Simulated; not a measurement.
## Quasiparticle gap of PtSSe/PtSSe (1T bilayer)

How far does one-shot GW move the PBEsol gap of PtSSe/PtSSe (1T bilayer)?

Main program and level: unnamed code; PBEsol, then G0W0 on it, plane waves, PAW.

### Step 1. The structure

The cell holds 6 atoms: 2 Pt, 2 S and 2 Se. Cell: a = 3.660 Å, b = 3.660 Å, c = 43.500 Å, α = 90.0°, β = 90.0°, γ = 120.0°. Regions: layer 1 (PtSSe), 3 atoms (1 Pt, 1 S and 1 Se); layer 2 (PtSSe), 3 atoms (1 Pt, 1 S and 1 Se). Vacuum lies along c.

The start is a generated structure, not a measured one. At the settings of the band run the largest force is still 0.08 eV/Å. Spin-orbit coupling is left out unless a step names it. The Coulomb interaction is cut off across the vacuum.

The logs state that the PAW files were generated under PBE.

### Step 2. Relaxation

The structure is relaxed first.

This step: DFT, PBEsol-D3(BJ), plane waves, PAW; PAW set soft_1.

Input file input.yaml:

```yaml
crystal:
  lattice:
    - [3.66, 0.0, 0.0]
    - [-1.83, 3.1696529779, 0.0]
    - [0.0, 0.0, 43.5]
  atoms:
    - { symbol: Pt, position: [0.0, 0.0, 0.4355172414] }
    - { symbol: S, position: [0.3333333333, 0.6666666667, 0.4649425288] }
    - { symbol: Se, position: [0.6666666667, 0.3333333333, 0.406091954] }
    - { symbol: Pt, position: [0.6666666667, 0.3333333333, 0.5644827586] }
    - { symbol: S, position: [0.0, 0.0, 0.593908046] }
    - { symbol: Se, position: [0.3333333333, 0.6666666667, 0.5350574712] }
  periodic: [true, true, false]
kpoints:
  mp_grid: { grid: [6, 6, 1] }
hamiltonian:
  xc: pbesol
  dispersion: d3bj
  pseudopotentials: { kind: paw, paw: { folder: soft_1 }, xc_functional: pbe }
scf:
  occupations: { method: fermi_dirac, width: 0.02 }
relax:
  f_tol: 0.01
  max_steps: 100
  cell: {}
```

Run with:

```bash
> dft run input.yaml --threads 8 --pin off --max-ram 17510MiB --backend cpu --events-out ev --progress --plain --runs-dir out
```

Numbers of over 12 decimals in the logs are rounded to 6 here.

Output:

```text
Engine: dft, aarch64-unknown-linux-gnu
Pseudopotentials: kind: paw
Pseudopotential: Pt, paw, valence charge 18, recommended cutoff 420 eV (normal), soft_1/Pt.paw
Pseudopotential: S, paw, valence charge 6, recommended cutoff 420 eV (normal), soft_1/S.paw
Pseudopotential: Se, paw, valence charge 16, recommended cutoff 420 eV (normal), soft_1/Se.paw
Functional definition: PBEsol
  exchange = pbesol_x
  correlation = pbesol_c
Crystal: 6 atoms, lattice volume = 504.640 Å³
Basis set: ecut = 420 eV, 9769 PW (Γ), exchange–correlation on 50×50×600 points (8 copies of the dense FFT grid, shifted against one another)
Bands: 48, of which v1, the nominal top of the filled ones, is band 40 counted from 1 (39 counted from 0)
Symmetry: 6 space group operations
Space group: P3m1 (ITA 156), of the structure as read, at distance tolerance 8.0e-5 Å
k-points: 7 of 36 (time reversal used)
Non-local potential: Pt, projectors of the file, l = 0: 3, l = 1: 2, l = 2: 2, l = 3: 1
Non-local potential: S, projectors of the file, l = 0: 2, l = 1: 2, l = 2: 1
Non-local potential: Se, projectors of the file, l = 0: 2, l = 1: 2, l = 2: 3, l = 3: 1
PAW form: soft (Blöchl's): semilocal exchange-correlation on the pseudo side does not see the compensation charge
PAW frozen core: Pt, regenerated for the run's functional, and the local potential with it (the file was generated under x = pbe(κ = 0.804, μ = 0.219515), c = pbe(β = 0.066725))
PAW frozen core: S, regenerated for the run's functional, and the local potential with it (the file was generated under x = pbe(κ = 0.804, μ = 0.219515), c = pbe(β = 0.066725))
PAW frozen core: Se, regenerated for the run's functional, and the local potential with it (the file was generated under x = pbe(κ = 0.804, μ = 0.219515), c = pbe(β = 0.066725))
PAW one-centre angular grid: Pt, 590 points (default); XC on 64 Gauss nodes
PAW one-centre angular grid: S, 110 points (default); XC on 64 Gauss nodes
PAW one-centre angular grid: Se, 590 points (default); XC on 64 Gauss nodes
Initial density: superposition of atomic densities (neutral atoms: chi_scale 0, normalization atom)
Initial wavefunctions: pseudopotential atomic-orbital guess
Functional: x = pbesol(κ = 0.804, μ = 0.123457), c = pbesol(β = 0.046)
SCF iter   1: F=—  HF=-37394.806585 eV  |F-HF|=—  |Δ(HF+E_count)|=         —  Δρ=4.34e-2  dr2=1.18e1  ethr=3.10e-3  ⟨swp⟩=17.0  Hψ=2246  notcnv=0
preconditioner: auto → Resta (q_TF=auto, 2.007 Å⁻¹)  ε∞=2.5  [insulator: Δε(μ)=1.269 eV  Ē_g=8.945 eV  σ=0.020 eV  W_gap=1.00  n_scr=56 (ndim 8)  ℏωp=11.0 eV  f_vac=0.730  D(μ)=0.00/eV (n_scr^D=0)  ε∞_Penn≈2.5  vacuum switching on, ρ_ref=5.8e-3 e/Å³]
SCF iter   2: F=—  HF=-37394.278880 eV  |F-HF|=—  |Δ(HF+E_count)|=   5.28e-1  Δρ=2.96e-2  dr2=2.90e1  ethr=3.10e-3  ⟨swp⟩=4.7  Hψ=948  notcnv=0  defer=26  recentre
preconditioner: auto → LDOS  [insulator: Δε(μ)=0.094 eV  Ē_g=9.115 eV  σ=0.020 eV  W_gap=0.83  n_scr=56 (ndim 8)  ℏωp=11.0 eV  f_vac=0.732  D(μ)=3.06/eV (n_scr^D=14)  ε∞_Penn≈2.4  β→1.0]
SCF iter   3: F=—  HF=-37392.830133 eV  |F-HF|=—  |Δ(HF+E_count)|=    1.45e0  Δρ=1.59e-2  dr2=1.34e0  ethr=3.10e-3  ⟨swp⟩=4.1  Hψ=819  notcnv=0  defer=18
SCF iter   4: F=—  HF=-37392.693736 eV  |F-HF|=—  |Δ(HF+E_count)|=   1.36e-1  Δρ=6.63e-3  dr2=4.58e-1  ethr=1.67e-3  ⟨swp⟩=2.9  Hψ=577  notcnv=0  defer=23
SCF iter   5: F=—  HF=-37392.617906 eV  |F-HF|=—  |Δ(HF+E_count)|=   7.58e-2  Δρ=8.97e-4  dr2=1.12e-2  ethr=5.72e-4  ⟨swp⟩=3.1  Hψ=556  notcnv=0  defer=23
SCF iter   6: F=—  HF=-37392.619232 eV  |F-HF|=—  |Δ(HF+E_count)|=   1.33e-3  Δρ=4.98e-4  dr2=8.16e-3  ethr=1.39e-5  ⟨swp⟩=4.1  Hψ=849  notcnv=0  defer=19
SCF iter   7: F=—  HF=-37392.618661 eV  |F-HF|=—  |Δ(HF+E_count)|=   5.70e-4  Δρ=2.36e-4  dr2=1.82e-4  ethr=1.02e-5  ⟨swp⟩=2.4  Hψ=424  notcnv=0  defer=19
SCF iter   8: F=—  HF=-37392.618689 eV  |F-HF|=—  |Δ(HF+E_count)|=   2.76e-5  Δρ=1.13e-4  dr2=1.96e-4  ethr=2.27e-7  ⟨swp⟩=4.1  Hψ=806  notcnv=0  defer=19
SCF iter   9: F=—  HF=-37392.618702 eV  |F-HF|=—  |Δ(HF+E_count)|=   1.26e-5  Δρ=2.13e-5  dr2=5.61e-6  ethr=2.27e-7  ⟨swp⟩=2.3  Hψ=414  notcnv=0  defer=19
SCF iter  10: F=—  HF=-37392.618654 eV  |F-HF|=—  |Δ(HF+E_count)|=   4.76e-5  Δρ=7.62e-6  dr2=9.03e-7  ethr=7.02e-9  ⟨swp⟩=3.1  Hψ=619  notcnv=0  defer=19
SCF iter  11: F=—  HF=-37392.618654 eV  |F-HF|=—  |Δ(HF+E_count)|=   1.23e-7  Δρ=3.13e-6  dr2=3.42e-7  ethr=1.13e-9  ⟨swp⟩=3.1  Hψ=618  notcnv=0  defer=19
SCF iter  12: F=-37392.618654 eV  HF=-37392.618654 eV  |F-HF|=4.69e-9  |Δ(HF+E_count)|=   2.05e-8  Δρ=9.38e-7  dr2=3.01e-8  ethr=1.25e-10  ⟨swp⟩=6.0  Hψ=1637  notcnv=0
SCF 1 converged in 12 iterations: F = -37392.618654 eV  dr2 = 3.01e-8
  greatest PAW one-centre occupation: 1.000 electrons in one spin orbital (limit 2), on the Pt atom at site 3 (counted from 0), in its partial waves of l = 0
relax step   1: F+E_penalty+E_count = -37392.61865415 eV  Δ(F+E_penalty+E_count) = +0.000e0 eV  max|allowed force component| = 1.288e0 eV/Å  Δτ_max = 0.0000 Å  P = -6.348 N/m  Ω = 504.640 Å³  fix = [c, alpha, beta]  reactions: c -0.000 N/m  (12 SCF iters, dr2 threshold 1.00e-7 eV, accepted)
[... from here on, the SCF cycles and remarks between the steps are left out ...]
relax step   2: F+E_penalty+E_count = -37392.80444087 eV  Δ(F+E_penalty+E_count) = -1.858e-1 eV  max|allowed force component| = 4.396e-1 eV/Å  Δτ_max = 0.1905 Å  P = +0.658 N/m  Ω = 493.098 Å³  energy of the carried Pulay correction = +6.971e-4 eV  fix = [c, alpha, beta]  reactions: c +0.000 N/m  (10 SCF iters, dr2 threshold 6.00e-7 eV, accepted)
relax step   3: F+E_penalty+E_count = -37392.83116731 eV  Δ(F+E_penalty+E_count) = -2.673e-2 eV  max|allowed force component| = 9.866e-2 eV/Å  Δτ_max = 0.0862 Å  P = -1.014 N/m  Ω = 490.290 Å³  energy of the carried Pulay correction = +8.692e-4 eV  fix = [c, alpha, beta]  reactions: c -0.000 N/m  (10 SCF iters, dr2 threshold 6.00e-7 eV, accepted)
relax step   4: F+E_penalty+E_count = -37392.83147754 eV  Δ(F+E_penalty+E_count) = -3.102e-4 eV  max|allowed force component| = 1.173e-1 eV/Å  Δτ_max = 0.0893 Å  P = +0.249 N/m  Ω = 483.520 Å³  energy of the carried Pulay correction = +1.288e-3 eV  fix = [c, alpha, beta]  (10 SCF iters, dr2 threshold 6.00e-7 eV, rejected (line search))
relax step   5: F+E_penalty+E_count = -37392.83702266 eV  Δ(F+E_penalty+E_count) = -5.855e-3 eV  max|allowed force component| = 1.558e-2 eV/Å  Δτ_max = 0.0253 Å  P = -0.133 N/m  Ω = 485.197 Å³  energy of the carried Pulay correction = +1.184e-3 eV  fix = [c, alpha, beta]  reactions: c -0.000 N/m  (16 SCF iters, accepted)
relax step   6: F+E_penalty+E_count = -37392.83707473 eV  Δ(F+E_penalty+E_count) = -5.207e-5 eV  max|allowed force component| = 1.831e-2 eV/Å  Δτ_max = 0.0035 Å  P = +0.066 N/m  Ω = 484.768 Å³  energy of the carried Pulay correction = +1.210e-3 eV  fix = [c, alpha, beta]  reactions: c +0.000 N/m  (8 SCF iters, dr2 threshold 1.52e-8 eV, accepted)
relax step   7: F+E_penalty+E_count = -37392.83708929 eV  Δ(F+E_penalty+E_count) = -1.456e-5 eV  max|allowed force component| = 1.250e-4 eV/Å  Δτ_max = 0.0010 Å  P = +0.001 N/m  Ω = 484.899 Å³  energy of the carried Pulay correction = +1.202e-3 eV  fix = [c, alpha, beta]  reactions: c +0.000 N/m  (7 SCF iters, dr2 threshold 2.10e-8 eV, accepted)
relax step   8: F+E_penalty+E_count = -37392.83582992 eV  Δ(F+E_penalty+E_count) = +1.259e-3 eV  max|allowed force component| = 3.551e-4 eV/Å  Δτ_max = 0.0000 Å  P = +0.003 N/m  Ω = 484.899 Å³  fix = [c, alpha, beta]  reactions: c +0.000 N/m  stress off target by 3.18e-3 N/m on what of the cell is left free  SCF on the basis re-selected at this cell (its energy is not comparable with the rows above)  (10 SCF iters)
basis re-selected at this cell: Δ(F+E_penalty+E_count) = +1.259e-3 eV, ΔP = +0.003 N/m vs the last step (what re-selecting the basis moved, of the pressure what is left beyond the Pulay correction that the steps carried, after the strain that the cell walked since its last selection, with what the two solves' SCF thresholds leave and, on support functions, any second-order correction that the steps lacked; it is no measure of the basis error at this ecutwfc). The dense FFT grid was sized anew with the basis: this SCF ran on 24×24×300 points, the steps before it on 25×25×300, so part of this shift can come from that change (see relax.cell in the input reference). [rest of the remark cut]
SCF converged after 10 iterations
Free energy (F): -37392.835830 eV
Harris-Foulkes:  -37392.835830 eV  (|F-HF|=5.82e-11)
Internal energy: -37392.835830 eV  (E = F + TS)
E sigma→0 (E₀):  -37392.835830 eV
Fermi energy:    -5.083492 eV
--- Per-component energies (eV) ---
  E_band       = -2671.332236
  E_kinetic    = 1625.319637
  E_local      = -390761.596250  (includes V_loc(G=0)·N_el)
  E_nonlocal   = -222.245782
  E_hartree    = 194306.770041
  E_xc         = -807.015276
  E_vxc        = -887.376002  (∫ρ·V_xc dr)
  E_paw        = -24049.054287  (= ΣΔE_a)
  E_vpaw       = -1038.975779  (= ΣTr[D̂ρ^β])
  E_aug_tail   = 0.001515  (compensation charges beyond the density's cutoff)
  E_ewald      = 182513.944463
  E_disp       = -1.674757  (pairwise vdW)
  E_core_change = 2.714865  (= ΣΔE_core)
  E_smearing   = -0.000000  (= −TS)
  E_closure    = 0.000000  (closes the sum)
  Σ components = -37392.835830   (vs F -37392.835830, Δ=0.00e0)
--- Forces (eV/Å), atoms counted from 1 ---
  atom   1  Pt     0.00000000    -0.00000000    -0.00001429
  atom   2  S     -0.00000000     0.00000000     0.00035507
  atom   3  Se    -0.00000000     0.00000000    -0.00031625
  atom   4  Pt     0.00000000    -0.00000000     0.00002486
  atom   5  S     -0.00000000    -0.00000000     0.00026847
  atom   6  Se     0.00000000     0.00000000    -0.00031829
  max |Σ_I F_I| component: 4.31e-7 eV/Å
--- 2D stress c σ (N/m, compression-positive) ---
        0.003183      -0.000000       0.000000
       -0.000000       0.003183       0.000000
        0.000000       0.000000       0.000000
  P = ½ c Tr σ = 0.0032 N/m
--- Relaxed structure (7 steps of the walk, 6 accepted, 1 SCFs on fresh bases) ---
  F+E_penalty+E_count = -37392.83582992 eV   max|allowed force component| = 3.551e-4 eV/Å   (the final SCF, on the basis selected at the relaxed cell)
  cell:  # Å, volume = 484.8989 Å³
    - [3.587696, -2.675779948954468e-18, 0]
    - [-1.793848, 3.107036, 0]
    - [0, 0, 43.5]
  atoms:
    - { symbol: Pt, position: [-4.3661185520418415e-18, 0, 0.433294] }
    - { symbol: S, position: [0.333333, 0.666667, 0.460842] }
    - { symbol: Se, position: [0.666667, 0.333333, 0.402482] }
    - { symbol: Pt, position: [0.666667, 0.333333, 0.568826] }
    - { symbol: S, position: [5.047943273632514e-18, 0, 0.596479] }
    - { symbol: Se, position: [0.333333, 0.666667, 0.538077] }
```

Run time: 20 s. Hardware: 8 threads of Arm Neoverse V1, shared host; peak memory 1.1 GiB; 2.4 min of CPU time.

The steps of the relaxation:

| step | energy less that of the first step (eV) | largest force component (eV/Å) | volume (Å³) |
| --- | --- | --- | --- |
| 1 | 0.0000 | 1.2877 | 504.64 |
| 2 | -0.1858 | 0.4396 | 493.10 |
| 3 | -0.2125 | 0.0987 | 490.29 |
| 4 | -0.2128 | 0.1173 | 483.52 |
| 5 | -0.2184 | 0.0156 | 485.20 |
| 6 | -0.2184 | 0.0183 | 484.77 |
| 7 | -0.2184 | 0.0001 | 484.90 |
| 8* | -0.2172 | 0.0004 | 484.90 |

Relaxation steps marked * repeat the geometry before them on a plane-wave basis chosen anew for their cell, so energy and pressure can jump there. Relaxation step 4 was tried and not accepted.

The run keeps the 6 symmetry operations that it works with, so distortions that break them were not tested.

| cell as run | before | after | change |
| --- | --- | --- | --- |
| a (Å) | 3.660 | 3.588 | -2.0 % |
| b (Å) | 3.660 | 3.588 | -2.0 % |

The atoms that moved most (Å, along periodic axes as changes of fractional coordinates times the final cell, across vacuum about the mean position):

| atom | dx | dy | dz | length |
| --- | --- | --- | --- | --- |
| Pt4 | 0.000 | 0.000 | 0.189 | 0.189 |
| S2 | 0.000 | 0.000 | -0.178 | 0.178 |
| Se3 | 0.000 | 0.000 | -0.157 | 0.157 |
| Se6 | 0.000 | 0.000 | 0.131 | 0.131 |
| S5 | 0.000 | 0.000 | 0.112 | 0.112 |
| Pt1 | 0.000 | 0.000 | -0.097 | 0.097 |

Final coordinates:

```cif
data_structure
_symmetry_space_group_name_H-M 'P 1'
_symmetry_Int_Tables_number 1
_cell_length_a 3.5877
_cell_length_b 3.5877
_cell_length_c 43.5000
_cell_angle_alpha 90.000
_cell_angle_beta 90.000
_cell_angle_gamma 120.000
_cell_volume 484.90
loop_
_atom_site_label
_atom_site_type_symbol
_atom_site_fract_x
_atom_site_fract_y
_atom_site_fract_z
_atom_site_occupancy
Pt1 Pt 0.00000 0.00000 0.43329 1
S2 S 0.33333 0.66667 0.46084 1
Se3 Se 0.66667 0.33333 0.40248 1
Pt4 Pt 0.66667 0.33333 0.56883 1
S5 S 0.00000 0.00000 0.59648 1
Se6 Se 0.33333 0.66667 0.53808 1
```

### Step 3. The PBEsol band structure

Levels along a band path and on the mesh show where this functional puts the band edges.

This step: DFT, PBEsol, plane waves, PAW; PAW set soft_1.

The cell differs from the one that the last finished run ended in (c 43.500 → 40.100 Å).

Input file input.yaml:

```yaml
crystal:
  lattice:
    - [3.5876961505, 0.0, 0.0]
    - [-1.7938480753, 3.1070360074, 0.0]
    - [0.0, 0.0, 40.1]
  atoms:
    - { symbol: Pt, position: [0.0, 0.0, 0.4282011685] }
    - { symbol: S, position: [0.3333333333, 0.6666666667, 0.4580853978] }
    - { symbol: Se, position: [0.6666666667, 0.3333333333, 0.3947773364] }
    - { symbol: Pt, position: [0.6666666667, 0.3333333333, 0.5752254939] }
    - { symbol: S, position: [0.0, 0.0, 0.6052226636] }
    - { symbol: Se, position: [0.3333333333, 0.6666666667, 0.5418687614] }
  periodic: [true, true, false]
kpoints:
  mp_grid: { grid: [6, 6, 1] }
  band_path:
    path:
      - [0, 0, 0]
      - [0.5, 0, 0]
      - [0.3333333333333, 0.3333333333333, 0]
      - [0, 0, 0]
    npoints: 10
hamiltonian:
  xc: pbesol
  pseudopotentials: { kind: paw, paw: { folder: soft_1 }, xc_functional: pbe }
scf:
  occupations: { method: fermi_dirac, width: 0.02 }
  n_extra_bands: 6
output:
  eigenvalues: true
  forces: true
  stress: true
  write_density: true
  write_potential: true
  elf: true
  volumetric_format: npy
```

Output:

```text
[...]
Crystal: 6 atoms, lattice volume = 446.999 Å³
Basis set: ecut = 420 eV, 8577 PW (Γ), exchange–correlation on 48×48×540 points (8 copies of the dense FFT grid, shifted against one another)
Bands: 46, of which v1, the nominal top of the filled ones, is band 40 counted from 1 (39 counted from 0)
Symmetry: 6 space group operations
[...]
k-points: 7 of 36 (time reversal used)
[...]
SCF iter   1: F=—  HF=-37393.384103 eV  |F-HF|=—  |Δ(HF+E_count)|=         —  Δρ=4.62e-2  dr2=1.12e1  ethr=3.10e-3  ⟨swp⟩=16.9  Hψ=2193  notcnv=0
[...]
SCF iter  13: F=-37391.161069 eV  HF=-37391.161069 eV  |F-HF|=2.17e-8  |Δ(HF+E_count)|=   7.86e-8  Δρ=1.91e-6  dr2=2.70e-8  ethr=1.25e-10  ⟨swp⟩=29.3  Hψ=3549  notcnv=0
SCF 1 converged in 13 iterations: F = -37391.161069 eV  dr2 = 2.70e-8
[...]
NSCF: frozen V_eff on 31 k-points
WARN: The input density's exchange-correlation potential varies sharply where the density is thin. Do not read a vacuum level from v_tot or v_xc, or from such a field of the output density. On a cell that repeats whose density bears no net charge and no dipole along the vacuum's axis use v_es (v_loc + v_h of the components); under efield.dipole_correction with no amplitude use v_es + v_field, which holds any external [...]
SCF converged after 13 iterations
Free energy (F): -37391.161069 eV
[...]
Internal energy: -37391.161069 eV  (E = F + TS)
E sigma→0 (E₀):  -37391.161069 eV
Fermi energy:    -5.083582 eV
[...]
--- Forces (eV/Å), atoms counted from 1 ---
  atom   1  Pt     0.00000000    -0.00000000    -0.07651058
  atom   2  S      0.00000000     0.00000000    -0.03888529
  atom   3  Se    -0.00000000     0.00000000    -0.06931483
  atom   4  Pt    -0.00000000    -0.00000000     0.07748674
  atom   5  S     -0.00000000     0.00000000     0.05543770
  atom   6  Se    -0.00000000     0.00000000     0.05174518
  max |Σ_I F_I| component: 4.11e-5 eV/Å
--- 2D stress c σ (N/m, compression-positive) ---
        2.484480       0.000000       0.000000
        0.000000       2.484480       0.000000
        0.000000       0.000000       0.000000
  P = ½ c Tr σ = 2.4845 N/m
--- Band table (eV; the first three rows and the last of 7) ---
  k-point 0: bands = [... 36 lower, -6.4058, -6.0312, -5.8300, -5.8300, -3.0797, -3.0797, -2.4992 (-2.4992°), -2.4992 (-2.4992°), ... 2 higher]
  k-point 1: bands = [... 36 lower, -6.4101, -5.8354, -5.7226, -5.5916, -4.4479, -3.8327, -3.4477, -2.8663, ... 2 higher]
  k-point 2: bands = [... 36 lower, -7.1587, -6.7711, -6.5860, -6.1779, -4.3402, -3.5714, -3.5066, -2.9198, ... 2 higher]
  k-point 6: bands = [... 36 lower, -7.3164, -7.1925, -6.5850, -6.4702, -4.5996, -4.0872, -4.0431, -3.4292, ... 2 higher]
  ° read free of the cell's end (the report's vacuum.weakly_bound_levels)
```

Run time: 8 s. Hardware: 8 threads; peak memory 1.4 GiB; 61 s of CPU time.

Numbers from this step:

```yaml
filled_bands: 40
gap: 0.8285 eV
valence_top_at: k = (0.100, 0.100, 0.000)
conduction_bottom_at: k = (0.250, 0.000, 0.000)
least_direct_gap: 0.9606 eV
cell_height: 40.1 Å
thickness_between_outer_atoms: 8.439 Å
ionisation_potential_top_face: 6.197 eV
electron_affinity_top_face: 5.369 eV
```

Over mesh and path the gap is 0.829 eV, from k = (0.100, 0.100, 0.000) to k = (0.250, 0.000, 0.000). The least direct gap found is 0.961 eV, at k = (0.200, 0.000, 0.000). On the 6×6×1 mesh alone the same run gives 0.992 eV, so that mesh misses an edge of PBEsol: 0.992 − 0.829 = +0.163 eV. The program's warnings for this run: xc potential rough in thin density.

The electronic bands at the labelled points (eV, zero at the top of the highest nominally filled band):

| point | band 37 | band 38 | band 39 | band 40 | band 41 | band 42 | band 43 | band 44 |
| --- | --- | --- | --- | --- | --- | --- | --- | --- |
| Γ | -0.84 | -0.47 | -0.27 | -0.27 | 2.48 | 2.48 | 3.06 | 3.06 |
| halfway | -1.10 | -0.54 | -0.53 | -0.24 | 0.83 | 1.56 | 2.00 | 2.59 |
| M | -2.27 | -2.11 | -1.95 | -1.54 | 1.95 | 2.19 | 2.60 | 2.78 |
| halfway | -2.08 | -1.73 | -1.26 | -0.99 | 1.30 | 1.80 | 1.89 | 2.45 |
| K | -1.76 | -1.63 | -1.02 | -0.91 | 0.96 | 1.47 | 1.52 | 2.13 |
| halfway | -1.15 | -0.94 | -0.51 | -0.07 | 1.12 | 1.29 | 1.79 | 2.00 |
| Γ | -0.84 | -0.47 | -0.27 | -0.27 | 2.48 | 2.48 | 3.06 | 3.06 |

ELF in the ca plane at fractional y = 0.000, with atoms of Pt and S within 0.2 Å of it. It is the smooth field of the valence electrons, not physical close to the nuclei.

Ten even steps from '0' (0.00) to '9' (0.94), each cell a mean:
```
00000000000000001245665421000000000025732799
00000000000000112333553221100001121124788998
00000000000012345543333454310034554322466664
00000000000124677653224666520157776433222110
00000000000125677653124677620157776433321000
00000000000013566653223566410146665322344432
00000000000001234433443333100013333223688887
00000000000000011234554321000000000125865899
00000000000000001356666521000000000026610699
```
Columns run along c (16.0 Å, from fractional 0.24 to 0.64 of the cell), rows up along a (3.6 Å). Atoms in or near the plane, at fractional coordinates: Pt at (0.43, 0.00), S at (0.61, 0.00).

Valence density in the ca plane at fractional y = 0.000, with atoms of Pt and S within 0.2 Å of it. It is the smooth field of the valence electrons, not physical close to the nuclei.

Values in units of 1e0 e/Å³, 5 rows by 16 columns, each cell a mean:
```
0.0 0.0 0.0 0.0 0.0 0.0 0.0 0.3 4.5 3.3 0.1 0.0 0.0 0.1 0.2 0.8
0.0 0.0 0.0 0.0 0.0 0.0 0.1 0.3 0.5 0.5 0.2 0.0 0.1 0.3 0.4 0.4
0.0 0.0 0.0 0.0 0.0 0.0 0.1 0.4 0.3 0.3 0.3 0.1 0.1 0.5 0.6 0.4
0.0 0.0 0.0 0.0 0.0 0.0 0.1 0.3 1.0 0.8 0.2 0.0 0.1 0.2 0.3 0.5
0.0 0.0 0.0 0.0 0.0 0.0 0.0 0.3 6.1 4.5 0.1 0.0 0.0 0.1 0.2 0.8
```
Columns run along c (16.0 Å, from fractional 0.21 to 0.61 of the cell), rows up along a (3.6 Å). Atoms in or near the plane, at fractional coordinates: Pt at (0.43, 0.00), S at (0.61, 0.00).

[end of part 1 of 2]

[Paths, hosts, dates, memory and timing lines, banners, echoed tables and standing remarks are left out of the program output.]

[Logs are printed without paths, hosts, clocks, repeated set-up lines and the standing remarks that a program may print on its own settings, such as how far it seeks lower states.]

[Runs of the session that timed out or met a known fault of the program may be left out.]

[Cells called generated may have been cut or substituted from an entry of the Crystallography Open Database or the Materials Project.]

[Hosts, paths, dates, database ids (printed as entryN), source tags and the programs' standing remarks are cut or masked in the printed files.]
